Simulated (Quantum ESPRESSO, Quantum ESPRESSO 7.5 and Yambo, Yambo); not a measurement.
# BaBrF (1T monolayer (Janus)): G0W0 on several meshes in Yambo

Wanted: mesh dependence of G0W0 for BaBrF (1T monolayer (Janus)).

Method: PBE and many-body steps on it, plane waves, in Quantum ESPRESSO 7.5 and Yambo 5.3.0.

## 1. Set-up

The cell holds 3 atoms: 1 Ba, 1 F and 1 Br. Its edges and angles: a = 4.446 Å, b = 4.446 Å, c = 16.000 Å, α = 90.0°, β = 90.0°, γ = 120.0°. Vacuum lies along c.

The structure was relaxed with PBE. The runs that relaxed it are not among those shown. Spin-orbit coupling is left out unless a step names it.

## 2. Empty states on the mesh, 6×6×1 mesh, 381 bands

This step: Quantum ESPRESSO 7.5; DFT, PBE, plane waves, norm-conserving pseudopotentials.

The sums over transitions need many empty states on a uniform mesh; this step solves for them.

The input, pw.in:

```
&control
  calculation = 'nscf'
  prefix = 'x'
  outdir = 'o'
  pseudo_dir = 'pseudo'
/
&system
  ibrav = 0
  nat = 3
  ntyp = 3
  ecutwfc = 76.0
  nbnd = 381
  force_symmorphic = .true.
/
&electrons
  conv_thr = 1e-9
  electron_maxstep = 80
  diago_full_acc = .true.
  diago_thr_init = 5e-6
/
ATOMIC_SPECIES
  Ba 137.33 Ba.upf
  F 18.998 F.upf
  Br 79.904 Br.upf
CELL_PARAMETERS angstrom
  4.4459468596 0.0000000001 0.0000000000
  -2.2229734299 3.8503029243 0.0000000000
  0.0000000000 0.0000000000 16.0000000000
ATOMIC_POSITIONS crystal
  Ba 0.0000000000 0.0000000000 0.5225558664
  F 0.3333333333 0.6666666667 0.5728697011
  Br 0.6666666667 0.3333333333 0.4045744325
K_POINTS automatic
  6 6 1 0 0 0
```

Run with:

```sh
$ OMP_NUM_THREADS=1 mpirun -n 4 pw.x -nk 4 -in pw.in > pw.out
```

Output:

```text
Program PWSCF v.7.5 starts

     This program is part of the open-source Quantum ESPRESSO suite
     for quantum simulation of materials; please cite
         "P. Giannozzi et al., J. Phys.:Condens. Matter 21 395502 (2009);
         "P. Giannozzi et al., J. Phys.:Condens. Matter 29 465901 (2017);
         "P. Giannozzi et al., J. Chem. Phys. 152 154105 (2020);
     in publications or presentations arising from this work. More details at

     Atomic positions and unit cell read from directory:
     o/x.save/

     Message from routine setup:
[...]
20.1107  20.1512  20.2594  20.7922  21.0374  21.3845  21.5072  21.5573
     [... 36 further rows ...]
    67.8051  67.8656  67.9696  68.0924  68.2560  68.4302  68.4334  68.6979
    68.8217  68.9476  69.0753  69.1335  69.3540

          k = 0.0000-0.5774 0.0000 ( 20680 PWs)   bands (ev):

     [... further k-points ...]

     highest occupied, lowest unoccupied level (ev):    -3.0340    1.2539

     XML data file, pseudopotentials, collected wavefunctions

=------------------------------------------------------------------------------=
   JOB DONE.
=------------------------------------------------------------------------------=
```

Run time: 4.2 min. Hardware: 4 MPI ranks of Arm Neoverse V1, shared host; peak memory 2.9 GiB.

This step gave:

```yaml
gap: 4.288 eV
k_of_the_valence_top: 0, 0, 0
k_of_the_conduction_bottom: 0, 0, 0
least_direct_gap: 4.288 eV
k_points_computed: 7
lowest_point_of_the_top_converged_band_above_the_valence_top: 71.9131 eV
```

On this mesh the gap is 4.288 eV.

The density comes from a self-consistent run that is not shown.

## 3. Conversion and set-up

This step: Yambo 5.3.0; conversion and set-up on PBE, plane waves, norm-conserving pseudopotentials.

The states are converted to the many-body program's format and the q mesh is built.

Run with:

```sh
$ (cd o/x.save; p2y > p2y.log; mv SAVE ../..); yambo > setup.log
```

Output:

```text
 Yambo, version 5.3.0

 [02] CORE Variables Setup
 =========================

  [02.01] Unit cells
  ==================

  Cell kind             :  HCP
  Atoms in the cell     :  Ba  F  Br
  number of Ba atoms    :  1
  number of F  atoms    :  1
  number of Br atoms    :  1

  List of atomic masses
  Mass of Ba    :  137.3300
  Mass of F     :  18.99800
  Mass of Br    :  79.90400

  List of atomic coordinates    : [cc]
  Ba1       :   0.00000   0.00000  15.79980  order 1
  F1       : -0.54606E-09   4.8507       17.321      order 2
[...]
BZ  Q-points                                      :   36

 K/Q-points units:
 rlu = crystal or reduced units; cc = cartesian coordinates; iku = interal k-units

 Q [1]          [rlu]:  0.000000  0.000000  0.000000
 Q [2]          [rlu]: -0.96719E-18  0.16667       0.0000
 Q [3]          [rlu]: -0.19344E-17  0.33333       0.0000
 Q [4]          [rlu]:  0.29016E-17 -0.50000       0.0000
 Q [5]          [rlu]:  0.166667  0.166667  0.000000
 Q [6]          [rlu]:  0.166667  0.333333  0.000000
 Q [7]          [rlu]:  0.333333  0.333333  0.000000

  [03.01] X indexes
  =================

   [03.01.01] Sigma indexes
   ========================

 [06] Game Over & Game summary
```

## 4. 6×6×1

G0W0 replaces the xc potential by the self-energy, built once from these orbitals. Only a window of levels is corrected, while the sums run over the empty bands that the input names.

This step: G0W0 on PBE, plane waves, norm-conserving pseudopotentials.

The input, gw2.in:

```
HF_and_locXC
gw0
dyson
ppa
em1d
rim_cut
rim_w
RandQpts= 3000000
RandGvec= 100 RL
CUTGeo= "slab z"
RandGvecW= 9 RL
EXXRLvcs= 76 Ry
VXCRLvcs= 304 Ry
Chimod= "HARTREE"
% BndsRnXp
 1 | 186 |
%
NGsBlkXp= 8 Ry
% LongDrXp
 1 | 1 | 0 |
%
% GbndRnge
 1 | 186 |
%
DysSolver= "n"
ExtendOut
PPAPntXp= 27.21138 eV
% QPkrange
 1 | 1 | 16 | 19 |
%
```

Run with:

```sh
$ OMP_NUM_THREADS=1 mpirun -n 4 yambo -F gw2.in -J gw2 -C gw2 > gw2.log
```

Output:

```text
 Yambo, version 5.3.0

 [02] CORE Variables Setup
 =========================

  [... cell, symmetries and grids as in the set-up ...]

  [02.05] Energies & Occupations
  ==============================

  [X] === General ===
  [X] Electronic Temperature                        :  0.000000  0.000000 [eV K]
  [X] Bosonic    Temperature                        :  0.000000  0.000000 [eV K]
  [X] Finite Temperature mode                       : no
  [X] El. density                                   :  0.12414E+24 [cm-3]
  [X] Fermi Level                                   : -3.033962 [eV]

  [X] === Gaps and Widths ===
  [X] Conduction Band Min                           :  4.287880 [eV]
  [X] Valence Band Max                              :  0.000000 [eV]
  [X] Filled Bands                                  :  17
  [X] Empty Bands                                   :    18   381
  [X] Direct Gap                                    :  4.287880 [eV]
  [X] Direct Gap localized at k                     :  1
  [X] Indirect Gap                                  :  4.287880 [eV]
  [X] Indirect Gap between kpts                     :  1  1
  [X] Last valence band width                       :  0.327376 [eV]
  [X] 1st conduction band width                     :  0.952795 [eV]

 [03] Transferred momenta grid and indexing
 ==========================================

 IBZ Q-points                                      :   7
 BZ  Q-points                                      :   36

 K/Q-points units:
 rlu = crystal or reduced units; cc = cartesian coordinates; iku = interal k-units

 Q [1]          [rlu]:  0.000000  0.000000  0.000000
 Q [2]          [rlu]: -0.96719E-18  0.16667       0.0000
 Q [3]          [rlu]: -0.19344E-17  0.33333       0.0000
 Q [4]          [rlu]:  0.29016E-17 -0.50000       0.0000
 Q [5]          [rlu]:  0.166667  0.166667  0.000000
 Q [6]          [rlu]:  0.166667  0.333333  0.000000
 Q [7]          [rlu]:  0.333333  0.333333  0.000000

 [04] Coloumb potential Random Integration (RIM)
 ===============================================

 Performing RIM of v_slab

  [04.01] RIM initialization
  ==========================

  * Diagonal components only detected *

  8 x (sBL volume)        :  0.029823 [a.u.]
  sBZ random points       :  3000000
  Points outside the sBZ  :  24001124
  RL volume               :  0.134204 [a.u.]
  Integrated volume       :  0.134197 [a.u.]

  [04.02] RIM integrals
  =====================

  Gamma point sphere radius             :  0.033794 [a.u.]
  Points outside the sphere             :  2398760
  [Int_sBZ(q=0) 1/q^2]*(Vol_sBZ)^(-1/3) =:  7.434101
                                 should be <:  7.795600

  Summary of Coulomb integrals for non-metallic bands |Q|[au] RIM/Bare

  Q [1] 0.100000E-4 0.953628 * Q [2] 0.143925 0.973537
  Q [5] 0.249285 1.016814 * Q [3] 0.287849 1.018724
  Q [6] 0.380789 1.016049 * Q [4] 0.431774 1.013908
  Q [7] 0.498569 1.010881
  Non-periodic chartesian directions : none
  Optical renormalization            :  30.23562 [au]
  Polarizability dimension           : length

 [05] Coloumb potential CutOffslab
 =================================

 Cut directionsZ
 Slab Cutoff:Z
 Symmetry test passed : yes

 [WARNING] [Xp] User bands 1-186 break level degeneracy

 [06] Dipoles
 ============

  [06.01] Setup: observables and procedures
  =========================================

 [07] Dynamic Dielectric Matrix (PPA)
 ====================================

 [WR./gw2//ndb.pp]---------------------------------------------------------------
  Brillouin Zone Q/K grids (IBZ/BZ)                :    7   36    7   36
  RL vectors                                       :  24341 [WF]
  Coulomb cutoff potential                         : slab z
  Electronic Temperature                           :  0.000000 [K]
  Bosonic    Temperature                           :  0.000000 [K]
  PPA    diel. fun.  energies                      : Perdew, Burke & Ernzerhof(X)+Perdew, Burke & Ernzerhof(C)
  wavefunctions                                    : Perdew, Burke & Ernzerhof(X)+Perdew, Burke & Ernzerhof(C)
  Global Gauge                                     : length
  X matrix size                                    :   723
  X band range                                     :    1  186
  X e/h energy range                               : -1.000000 -1.000000 [eV]
  X Time ordering                                  : R
  X Hxc Kernel                                     : HARTREE
  X Drude frequency                                :  0.000000  0.000000
  X poles                                          :  100.0000 [o/o]
  RL vectors in the sum                            :  24341
  [r,Vnl] included                                 : yes
  Field direction                                  :  0.707107E-5  0.707107E-5   0.00000
  BZ energy Double Grid                            : no
  BZ energy DbGd points                            : 0
  BZ Q point size factor                           : -1.000000
  X Optical Averaged directions                    : none

 [08] Local Exchange-Correlation + Non-Local Fock
 ================================================

 [VXC] Plane waves :  165425
 [EXS] Plane waves :  20681

 QP @ state[ 1 ] K range:  1  1
 QP @ state[ 1 ] b range:  16  19

 [xc] Functional : Perdew, Burke & Ernzerhof(X)+Perdew, Burke & Ernzerhof(C)
 [xc] LIBXC used to calculate xc functional
  PP Number of Atomic Species                      :  3
  NLCC RL compoments                               :  165425
  PP Number of Atomic Species                      :  3
  NLCC RL compoments                               :  165425

 [xc] E_xc :  -20.90908 [Ha]
      E_xc :  -41.81817 [Ry]

  Local XC kind (lXC) : Perdew, Burke & Ernzerhof(X)+Perdew, Burke & Ernzerhof(C)
  Non-Local XC kind (nlXC) : Hartree-Fock

  Corrections @ K [1] :  [eV]
 <16|nlXC|16> = -19.76104  0.67632E-17 <16|lXC|16> = -14.56755 -0.17768E-31
 <17|nlXC|17> = -19.76104 -0.63867E-17 <17|lXC|17> = -14.56755  0.18882E-15
 <18|nlXC|18> = -2.105587 -0.26950E-19 <18|lXC|18> = -4.732753  0.21180E-24
 <19|nlXC|19> = -4.922280 -0.71681E-18 <19|lXC|19> = -8.909653 -0.30294E-25

 [09] Dyson equation: Newton solver
 ==================================

  [09.01] RIM-W interpolation
  ===========================

  [WARNING] RIM-W works only for 2D semiconductors with slab cutoff
  Found compatible q grid: 2D
  q_min[ 1 ]:  0.16667      0.16253E-11   0.0000     [rlu]
   0.166667  0.083333  0.000000 [iku]
  q_min[ 2 ]:  0.96719E-18  0.16667       0.0000     [rlu]
  -0.43287E-11  0.16667       0.0000     [iku]
  G-vectors :   9
  G-vectors loaded:   61
  Number of interpolated frequencies:  2

  Evaluating coefficients q = 0
  Evaluating coefficients q = 0

  [09.02] RIM-W integrals
  =======================

  8 x (sBL volume)        :  0.029823 [a.u.]
  sBZ random points       :  3000000
  Points outside the sBZ  :  24001124
  RL volume               :  0.134204 [a.u.]
  Integrated volume       :  0.134197 [a.u.]

  [09.03] RIM integrals
  =====================

  Comparison between head Wc = W - v averages: < Wc > [au] RIM-W/RIM

   < -Wc [Q = 1] > 0.907278E-2 0.501972E-5 * < -Wc [Q = 2] > 0.002502 0.002423
   < -Wc [Q = 3] > 0.553279E-3 0.545893E-3 * < -Wc [Q = 4] > 0.203564E-3 0.201900E-3
   < -Wc [Q = 5] > 0.775143E-3 0.763593E-3 * < -Wc [Q = 6] > 0.280062E-3 0.277684E-3
   < -Wc [Q = 7] > 0.140485E-3 0.139774E-3

  Comparison between head Wc = W - v averages: < Wc > [au] RIM-W/RIM

   < -Wc [G = 1,G`=0] > 0.907278E-2 0.501972E-5 * < -Wc [G = 2,G`=0] >-0.884610E-3  0.00000
   < -Wc [G = 3,G`=0] >-0.884698E-3  0.00000 * < -Wc [G = 4,G`=0] > 0.304060E-4  0.00000
   < -Wc [G = 5,G`=0] > 0.304171E-4  0.00000 * < -Wc [G = 6,G`=0] > 0.250662E-4  0.00000
   < -Wc [G = 7,G`=0] > 0.250500E-4  0.00000 * < -Wc [G = 8,G`=0] >-0.909162E-5  0.00000
   < -Wc [G = 9,G`=0] >-0.908983E-5  0.00000

 [10] G0W0 (W PPA)
 =================

 [  GW  ] Bands range     :    1  186
 [GW/PPA] G damping       :  0.100000 [eV]

 QP @ state[ 1 ] K range:  1  1
 QP @ state[ 1 ] b range:  16  19

  Sc/G bands                                       :    1  186
  Sc/G damping                                     :  0.100000 ev
  Sc bands terminator                              : no
  Sx RL components                                 :  20681

  QP @ state[ 1 ] K range                          :  1  1
  QP @ state[ 1 ] b range                          :  16  19
  GF energies kind                                 : Perdew, Burke & Ernzerhof(X)+Perdew, Burke & Ernzerhof(C)
  GF WF`s kind                                     : Perdew, Burke & Ernzerhof(X)+Perdew, Burke & Ernzerhof(C)
  Xs energies kind                                 : Perdew, Burke & Ernzerhof(X)+Perdew, Burke & Ernzerhof(C)
  Xs WF`s kind                                     : Perdew, Burke & Ernzerhof(X)+Perdew, Burke & Ernzerhof(C)

 [14] Game Over & Game summary
```

This step gave:

* G0W0 gap on the points computed: 8.033 eV
* starting gap on the mesh: 4.288 eV
* k of the valence top: 0, 0, 0
* k of the conduction bottom: 0, 0, 0
* least direct G0W0 gap on the computed points: 8.033 eV
* Z at the valence top: 0.8388
* Z at the conduction bottom: 0.9155

The gap on the mesh goes from 4.29 eV to 8.03 eV, a correction of +3.74 eV.

## 5. Empty states on the mesh, 3×3×1 mesh, 186 bands

This step: Quantum ESPRESSO 7.5; DFT, PBE, plane waves, norm-conserving pseudopotentials.

pw.in, as its differences from that of step 2:

```diff
@@ -11,3 +11,3 @@
   ecutwfc = 76.0
-  nbnd = 381
+  nbnd = 186
   force_symmorphic = .true.
@@ -33,2 +33,2 @@
 K_POINTS automatic
-  6 6 1 0 0 0
+  3 3 1 0 0 0
```

Run with:

```sh
$ OMP_NUM_THREADS=1 mpirun -n 4 pw.x -nk 4 -in pw.in > pw.out
```

Output:

```text
[banner, memory and clock lines left out]
Program PWSCF v.7.5 starts

     Atomic positions and unit cell read from directory:
     o/x.save/

     Message from routine setup:
     using ibrav=0 with symmetry is DISCOURAGED, use correct ibrav instead

     Message from routine divide_et_impera:
     suboptimal parallelization: some nodes have no k-points

     G-vector sticks info

     bravais-lattice index     =            0
     lattice parameter (alat)  =       8.4016  a.u.
     unit-cell volume          =    1848.3140 (a.u.)^3
     number of atoms/cell      =            3
[...]
[... 12 further rows ...]
[...]
41.6489  41.6820

          k =-0.0000 0.3849 0.0000 ( 20672 PWs)   bands (ev):

[...]
[... 12 further rows ...]
[...]
41.2609  41.3968

          k = 0.3333 0.5774 0.0000 ( 20682 PWs)   bands (ev):

[...]
19.8534  20.4307  20.5858  21.2238  21.3262  21.7635  21.8298  22.4098
     [... 12 further rows ...]
    40.3540  40.4907  40.5631  41.1164  41.1184  41.2874  41.5490  41.8378
    42.3839  42.4693

     highest occupied, lowest unoccupied level (ev):    -3.0340    1.2539

     XML data file, pseudopotentials, collected wavefunctions
```

Elapsed: 49 s, on 4 MPI ranks; peak memory 1.4 GiB.

Numbers from this step:

| Property | Result |
| --- | --- |
| gap | 4.288 eV |
| k of the valence top | 0, 0, 0 |
| k of the conduction bottom | 0, 0, 0 |
| least direct gap | 4.288 eV |
| k points computed | 3 |
| lowest point of the top converged band, above the valence top | 44.43 eV |

On this mesh the gap is 4.288 eV.

[end of part 1 of 2]

[Paths, hosts, dates, memory and timing lines, banners, echoed tables and standing remarks are left out of the program output.]

[Logs are printed without paths, hosts, clocks, repeated set-up lines and the standing remarks that a program may print on its own settings, such as how far it seeks lower states.]

[Runs of the session that timed out or met a known fault of the program may be left out.]

[Hosts, paths, dates, database ids (printed as entryN), source tags and the programs' standing remarks are cut or masked in the printed files.]
